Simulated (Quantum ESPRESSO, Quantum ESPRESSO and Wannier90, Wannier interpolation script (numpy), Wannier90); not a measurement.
## Turning the moments of 2H ScF2 monolayer

Aim: see how the Hall vector of 2H ScF2 monolayer follows the direction of the moments.

Calculated with Quantum ESPRESSO and Wannier90; PBE, plane waves, spinors with spin–orbit coupling; Wannier interpolation.

This is a report of a sequence of runs, with most program output left out.

## (1) The structure

The cell holds 3 atoms: 1 Sc and 2 F. Its edges and angles: a = 2.892 Å, b = 2.892 Å, c = 15.940 Å, α = 90.0°, β = 90.0°, γ = 120.0°. own sheet built from covalent radii, 13 A of vacuum; start for a relaxation. Vacuum lies along c.

 

## (2) Coarse relaxation

The built sheet is only a guess, so atoms and in-plane cell are relaxed first, cheaply: no spin–orbit coupling and a coarse mesh. The height of the cell is held.

relax.in

```
&control
  calculation = 'vc-relax', prefix = 'w', outdir = './tmp', pseudo_dir = './pseudo', forc_conv_thr = 2e-03, etot_conv_thr = 1e-5, nstep = 45
/
&system
  ibrav = 0, nat = 3, ntyp = 2
  ecutwfc = 76
  occupations = 'smearing', smearing = 'fd', degauss = 0.003675
  nspin = 2
  starting_magnetization(1) = 0.136
/
&electrons
  conv_thr = 1e-09, mixing_beta = 0.4, electron_maxstep = 100
/
&ions
/
&cell
  cell_dofree = '2Dxy', press_conv_thr = 2.0
/
CELL_PARAMETERS angstrom
 2.8919800000 0.0000000000 0.0000000000
 -1.4459900000 2.5045280000 0.0000000000
 0.0000000000 0.0000000000 15.9400000000
ATOMIC_SPECIES
 Sc 1.0 Sc.upf
 F 1.0 F.upf
ATOMIC_POSITIONS crystal
 Sc 0.0000000000 0.0000000000 0.5000000000
 F 0.3333333300 0.6666666700 0.5922228700
 F 0.3333333300 0.6666666700 0.4077771300
K_POINTS automatic
 6 6 1 0 0 0
```

On the command line:

```
$ OMP_NUM_THREADS=1 mpirun -n 4 pw.x -nk 4 -in relax.in > relax.out
```

Elapsed: 2.1 min, on 4 MPI ranks of Arm Neoverse V1, shared host.

Over 9 geometries the lattice constant goes from 2.892 to 3.075 Å and the thickness between the outer atoms from 2.94 to 2.52 Å; the total force ends at 0.0037 eV/Å.

## (3) Relaxation

A finer mesh and a tighter force limit carry the relaxation on; a new start also renews the basis for the changed cell.

relax.in

```
&control
  calculation = 'vc-relax', prefix = 'w', outdir = './tmp', pseudo_dir = './pseudo', forc_conv_thr = 4e-04, etot_conv_thr = 1e-5, nstep = 45
/
&system
  ibrav = 0, nat = 3, ntyp = 2
  ecutwfc = 76
  occupations = 'smearing', smearing = 'fd', degauss = 0.003675
  nspin = 2
  starting_magnetization(1) = 0.136
/
&electrons
  conv_thr = 1e-09, mixing_beta = 0.4, electron_maxstep = 100
/
&ions
/
&cell
  cell_dofree = '2Dxy', press_conv_thr = 0.5
/
CELL_PARAMETERS angstrom
 3.0750783885 0.0000000000 0.0000000000
 -1.5375391942 2.6630960031 0.0000000000
 0.0000000000 0.0000000000 15.9400000000
ATOMIC_SPECIES
 Sc 1.0 Sc.upf
 F 1.0 F.upf
ATOMIC_POSITIONS crystal
 Sc -0.0000000000 -0.0000000000 0.5000000000
 F 0.3333333333 0.6666666667 0.5789876181
 F 0.3333333333 0.6666666667 0.4210123819
K_POINTS automatic
 8 8 1 0 0 0
```

The job ended after 2.6 min (4 MPI ranks).

Over 8 geometries the lattice constant goes from 3.075 to 3.105 Å and the thickness between the outer atoms from 2.52 to 2.51 Å; the total force ends at 0.012 eV/Å.

## (4) Self-consistent run, Quantum ESPRESSO

Anomalous and spin Hall currents need spin–orbit coupling here, so the states are spinors from the start. The run fixes the density and the energy scale for the windows of the Wannier step. With the coupling on, the direction of the moments lowers the symmetry and decides which components may be finite.

Starting order: parallel moments, majority spin along (0.00, 0.00, 1.00).

scf.in

```
&control
  calculation = 'scf', prefix = 'w', outdir = './tmp', pseudo_dir = './pseudo'
/
&system
  ibrav = 0, nat = 3, ntyp = 2
  ecutwfc = 71
  occupations = 'smearing', smearing = 'fd', degauss = 0.003675
  nbnd = 39
  noncolin = .true., lspinorb = .true.
  starting_magnetization(1) = 0.136, angle1(1) = 0.0000, angle2(1) = 0.0000
/
&electrons
  conv_thr = 1e-09, mixing_beta = 0.4, mixing_mode = 'plain', electron_maxstep = 100
/
CELL_PARAMETERS angstrom
 3.10548737 0.00000000 0.00000000
 -1.55274369 2.68943096 0.00000000
 0.00000000 0.00000000 15.94000000
ATOMIC_SPECIES
 Sc 1.0 Sc.upf
 F 1.0 F.upf
ATOMIC_POSITIONS crystal
 Sc -0.00000000 -0.00000000 0.50000000
 F 0.33333333 0.66666667 0.57857682
 F 0.33333333 0.66666667 0.42142317
K_POINTS automatic
 8 8 1 0 0 0
```

On the command line:

```
$ OMP_NUM_THREADS=1 mpirun -n 4 pw.x -nk 4 -in scf.in > scf.out
```

The job ended after 64 s (4 MPI ranks).

Read from the output:

```
Fermi energy           : -0.1591 eV
magnetization          : 0, 0, 1 μB
absolute magnetization : 1 μB
```

The run ends ferromagnetic, in the typed pattern.

## (5) States on the Wannier mesh

This interface needs every point of a uniform mesh, without symmetry, and many empty states for the outer window.

nscf.in

```
&control
  calculation = 'nscf', prefix = 'w', outdir = './tmp', pseudo_dir = './pseudo', verbosity = 'low'
/
&system
  ibrav = 0, nat = 3, ntyp = 2
  ecutwfc = 71
  occupations = 'smearing', smearing = 'fd', degauss = 0.003675
  nbnd = 102
  noncolin = .true., lspinorb = .true.
  starting_magnetization(1) = 0.136, angle1(1) = 0.0000, angle2(1) = 0.0000
  nosym = .true., noinv = .true.
/
&electrons
  conv_thr = 1e-09, mixing_beta = 0.4, mixing_mode = 'plain', electron_maxstep = 100, diago_full_acc = .true.
/
CELL_PARAMETERS angstrom
 3.10548737 0.00000000 0.00000000
 -1.55274369 2.68943096 0.00000000
 0.00000000 0.00000000 15.94000000
ATOMIC_SPECIES
 Sc 1.0 Sc.upf
 F 1.0 F.upf
ATOMIC_POSITIONS crystal
 Sc -0.00000000 -0.00000000 0.50000000
 F 0.33333333 0.66666667 0.57857682
 F 0.33333333 0.66666667 0.42142317
K_POINTS crystal
25
 0.0000000000 0.0000000000 0.0000000000 0.04000000
 0.0000000000 0.2000000000 0.0000000000 0.04000000
 0.0000000000 0.4000000000 0.0000000000 0.04000000
 ... (the rest of the uniform mesh)
```

On the command line:

```
$ OMP_NUM_THREADS=1 mpirun -n 4 pw.x -nk 4 -in nscf.in > nscf.out
```

It took 4.8 min on 4 MPI ranks.

## (6) Overlaps, projections and spin matrices

Overlaps between neighbouring points give spreads and the position operator; the spin matrices serve the spin current.

pw2wan.in

```
&inputpp
  outdir = './tmp', prefix = 'w', seedname = 'w'
  write_mmn = .true., write_amn = .true., write_spn = .true., spn_formatted = .true.
/
```

On the command line:

```
$ OMP_NUM_THREADS=1 mpirun -n 4 pw2wannier90.x -in pw2wan.in > pw2wannier90.out
```

Wall time 36 s (4 MPI ranks).

## (7) Wannier90

The subspace is chosen for smoothness across the zone with the frozen states kept; with no localisation steps the functions are the projections of the trial orbitals on that subspace.

w.win

```
num_wann = 28
num_bands = 94
exclude_bands = 1-8
dis_win_max = 23.72
dis_froz_max = 2.48
dis_num_iter = 100
dis_conv_tol = 1e-7
dis_mix_ratio = 0.8
num_iter = 0
conv_tol = 1e-6
conv_window = 4
num_print_cycles = 50
guiding_centres = true
spinors = true
spn_formatted = true
write_u_matrices = true
begin projections
f=-0.000000,-0.000000,0.500000:s;d
f=0.333333,0.666667,0.578577:s;p
f=0.333333,0.666667,0.421423:s;p
end projections
begin unit_cell_cart
ang
 3.10548737 0.00000000 0.00000000
 -1.55274369 2.68943096 0.00000000
 0.00000000 0.00000000 15.94000000
end unit_cell_cart
begin atoms_frac
Sc -0.00000000 -0.00000000 0.50000000
F 0.33333333 0.66666667 0.57857682
F 0.33333333 0.66666667 0.42142317
end atoms_frac
mp_grid = 5 5 1
begin kpoints
 0.0000000000 0.0000000000 0.0000000000
 0.0000000000 0.2000000000 0.0000000000
 0.0000000000 0.4000000000 0.0000000000
 ... (the rest of the uniform mesh)
end kpoints
```

On the command line:

```
$ OMP_NUM_THREADS=1 mpirun -n 4 wannier90.x w > wannier90.out
```

Wannier90's subspace iteration was stopped at its cap, which is common practice; the check of the interpolation is the first test of the model.

Numbers from this step:

- gauge-invariant spread: 20.96 Å²
- diagonal spread: 0.1004 Å²
- off-diagonal spread: 4.955 Å²
- total spread: 26.01 Å²

Interpolated by postw90 (geninterp) along a path through the zone, the model misses the run's bands near the Fermi energy by 44 meV r.m.s. (195 meV at most).

## (8) Interpolation on dense meshes

Now the model is summed over the zone. Several meshes show the convergence; the finer ones use the symmetry of the state to skip equivalent points.

A script takes Wannier90's subspace and gauge as they are, with no iterations of its own, and reads the exact spin matrices. Pairs of states closer than 0.02 eV are damped in the spin and orbital sums (the key broadening serves the optics alone). Meshes are rounded to multiples of the Wannier mesh, and the results are averaged over the point group, which imposes its zeros and equalities. The cell holds 15.9 Å along the normal, vacuum included. Logs give S/cm of that cell; tables and results give the sheet's conductance, and components with a current or field along the normal have no meaning. The axis is that of the majority spin, which the programs print as a positive magnetization.

berry.in

```
seed = w
model = wannier90
reduce_mesh = true
fermi_energy = -0.13171
temperature = 300
threads = 4
moments = 0.000 0.000 0.454  -0.000 0.000 0.026  0.000 -0.000 0.026
meshes = 60 60 1  130 130 1  195 195 1
outer_window = -26.25 23.72
frozen_window = -26.25 2.48
broadening = 0.2
plane = -0.5 -0.5 -0.0  1 0 0  0 1 0
plane_points = 61
filled_bands = 17
```

On the command line:

```
$ python berry.py berry.in
```

Run time: 9.5 s. Hardware: 4 threads; peak memory 0.19 GiB.

The model follows the run's bands within 1.92 eV of the Fermi energy to 44 meV r.m.s. and 195 meV at worst, inside the 50 and 400 meV that were set as limits.

On the meshes from coarse to fine the Hall conductance at 300 K reads 0.000, 0.000 and 0.000 e²/h. The value is small.

On the meshes from coarse to fine the spin Hall component z:xy at 300 K reads 0.000, 0.001 and 0.001 (hbar/e) e²/h. The value is small.

The flow of the hybrid Wannier centres of the lowest 17 bands gives Chern number 0.

T = 300 K, mesh [195, 195, 1]. Table of anomalous Hall conductivity, xy by shift of the Fermi energy, zero at the neutral filling:

```csv
shift of the Fermi energy (eV),"anomalous Hall conductivity, xy (e²/h)"
-1.50,0
-1.40,0
-1.35,0
-1.25,0
-1.20,0
-1.10,0
-1.00,0
-0.95,0
-0.85,0.005
-0.75,0.009
-0.70,0.005
-0.60,0.002
-0.55,0.002
-0.45,0.001
-0.35,0
-0.30,0
-0.20,0
-0.10,0
-0.05,0
0.00,0
0.05,0
0.10,0
0.20,0
0.30,0
0.35,0
0.45,-0.001
0.55,-0.007
0.60,-0.009
0.70,-0.012
0.75,-0.011
0.85,-0.003
0.95,-0.001
1.00,0
1.10,0.024
1.20,0.255
1.25,0.248
1.35,-0.009
1.40,-0.013
1.50,0.017
```

T = 300 K, mesh [195, 195, 1]. Table of spin Hall conductivity, z:xy by shift of the Fermi energy, zero at the neutral filling:

shift of the Fermi energy (eV), spin Hall conductivity, z:xy ((hbar/e) e²/h) and a bar from the least value:
```
    -1.50      0.001 ############################
    -1.40      0.001 ############################
    -1.35      0.001 ############################
    -1.25      0.001 ############################
    -1.20      0.001 ############################
    -1.10      0.001 ############################
    -1.00      0.001 ############################
    -0.95      0.000 ############################
    -0.85     -0.002 ############################
    -0.75     -0.004 ###########################
    -0.70     -0.002 ############################
    -0.60      0.000 ############################
    -0.55      0.000 ############################
    -0.45      0.000 ############################
    -0.35      0.000 ############################
    -0.30      0.000 ############################
    -0.20      0.001 ############################
    -0.10      0.001 ############################
    -0.05      0.001 ############################
     0.00      0.001 ############################
     0.05      0.001 ############################
     0.10      0.001 ############################
     0.20      0.001 ############################
     0.30      0.001 ############################
     0.35      0.000 ############################
     0.45      0.000 ############################
     0.55     -0.003 ###########################
     0.60     -0.004 ###########################
     0.70     -0.005 ###########################
     0.75     -0.005 ###########################
     0.85     -0.001 ############################
     0.95      0.000 ############################
     1.00      0.000 ############################
     1.10     -0.011 #########################
     1.20     -0.103 
     1.25     -0.094 ##
     1.35      0.007 ##############################
     1.40      0.007 ##############################
     1.50     -0.008 ##########################
```

## (9) The state with spin–orbit coupling, Quantum ESPRESSO

The moments are set along another axis, and the chain is run anew.

Starting order: parallel moments, majority spin along (1.00, 0.00, 0.00).

Edit scf.in of step 4 so:

```diff
@@ -9,3 +9,3 @@
   noncolin = .true., lspinorb = .true.
-  starting_magnetization(1) = 0.136, angle1(1) = 0.0000, angle2(1) = 0.0000
+  starting_magnetization(1) = 0.136, angle1(1) = 90.0000, angle2(1) = 0.0000
 /
```

On the command line:

```
$ OMP_NUM_THREADS=1 mpirun -n 4 pw.x -nk 4 -in scf.in > scf.out
```

It took 84 s on 4 MPI ranks.

This step gave:

```
Fermi energy           : -0.1591 eV
magnetization          : 1, 0, 0 μB
absolute magnetization : 1 μB
```

The run ends ferromagnetic, in the typed pattern.

## (10) Wannier90

Wannier90 is run for this member, with no localisation steps.

Edit w.win of step 7 so:

```diff
@@ -4,3 +4,3 @@
 dis_win_max = 23.72
-dis_froz_max = 2.48
+dis_froz_max = 2.47
 dis_num_iter = 100
```

On the command line:

```
$ OMP_NUM_THREADS=1 mpirun -n 4 wannier90.x w > wannier90.out
```

Wannier90's subspace iteration was stopped at its cap, which is common practice; the check of the interpolation is the first test of the model.

This step gave:

| Quantity | Value |
| --- | --- |
| gauge-invariant spread | 20.95 Å² |
| diagonal spread | 0.07125 Å² |
| off-diagonal spread | 4.996 Å² |
| total spread | 26.02 Å² |

Interpolated by postw90 (geninterp) along a path through the zone, the model misses the run's bands near the Fermi energy by 44 meV r.m.s. (193 meV at most).

## (11) Sums over the zone

The same sums are made on Wannier90's model.

berry.in

```
seed = w
model = wannier90
reduce_mesh = true
fermi_energy = -0.13171
temperature = 300
threads = 4
moments = 0.454 -0.000 -0.000  0.026 -0.000 0.000  0.026 -0.000 -0.000
meshes = 60 60 1  130 130 1  195 195 1
outer_window = -26.25 23.72
frozen_window = -26.25 2.47
broadening = 0.2
plane = -0.5 -0.5 -0.0  1 0 0  0 1 0
plane_points = 61
filled_bands = 17
```

On the command line:

```
$ python berry.py berry.in
```

Wall time 12 s (4 threads); peak memory 0.19 GiB.

The model follows the run's bands within 1.92 eV of the Fermi energy to 44 meV r.m.s. and 193 meV at worst, inside the 50 and 400 meV that were set as limits.

The flow of the hybrid Wannier centres of the lowest 17 bands gives Chern number 0.

The magnetic point group allows no Hall current in the plane, so the Hall and Nernst sums vanish at every filling.

## (12) The runs together

| run | Hall conductance, xy (e²/h) | miss along the path near the Fermi energy, r.m.s. (eV) |
| --- | --- | --- |
| spin along (0.00, 0.00, 1.00) | 0 | 0.0444 |
| spin along (1.00, 0.00, 0.00) | 0 | 0.0438 |

```
                          run  least direct gap of the model (eV)  Chern number
spin along (0.00, 0.00, 1.00)                               1.251             0
spin along (1.00, 0.00, 0.00)                               1.250             0
```

## (13) What came out

```json
{
 "Hall conductance, xy, spin along (0.00, 0.00, 1.00)": "0 e²/h",
 "Hall conductance, xy, spin along (1.00, 0.00, 0.00)": "0 e²/h"
}
```

**Reading.** The sheet's Hall conductance is 0 e²/h with the spin along the normal and 0 e²/h with it in the plane, where the symmetry of this direction forbids it at every filling. The Chern number of the lowest bands stays 0 over the series. The free energies of the axes agree within 0.05 meV a cell, too close to name an easy axis. Only the intrinsic part is computed; wherever there are carriers, scattering adds side-jump and skew parts of either sign. The typed magnetic state was kept; it was not shown to be the lowest, and a real sample may order otherwise. Without a Hubbard U, semilocal functionals describe the d shells of such compounds poorly.

[Logs and program files are shortened in this print: banners, set-up blocks, solver, clock and traceback lines can be left out without a mark of their own.]

[Logs are printed without paths, hosts, clocks, repeated set-up lines and the standing remarks that a program may print on its own settings, such as how far it seeks lower states.]

[Hosts, paths, dates, database ids (printed as entryN), source tags and the programs' standing remarks are cut or masked in the printed files.]

[Where a cell is said to come from a database of computed structures, the database is the Materials Project.]

[Lattice constants of own cells that a recipe calls measured were typed without a cited source.]

[This study's Quantum ESPRESSO runs used version 7.5.]
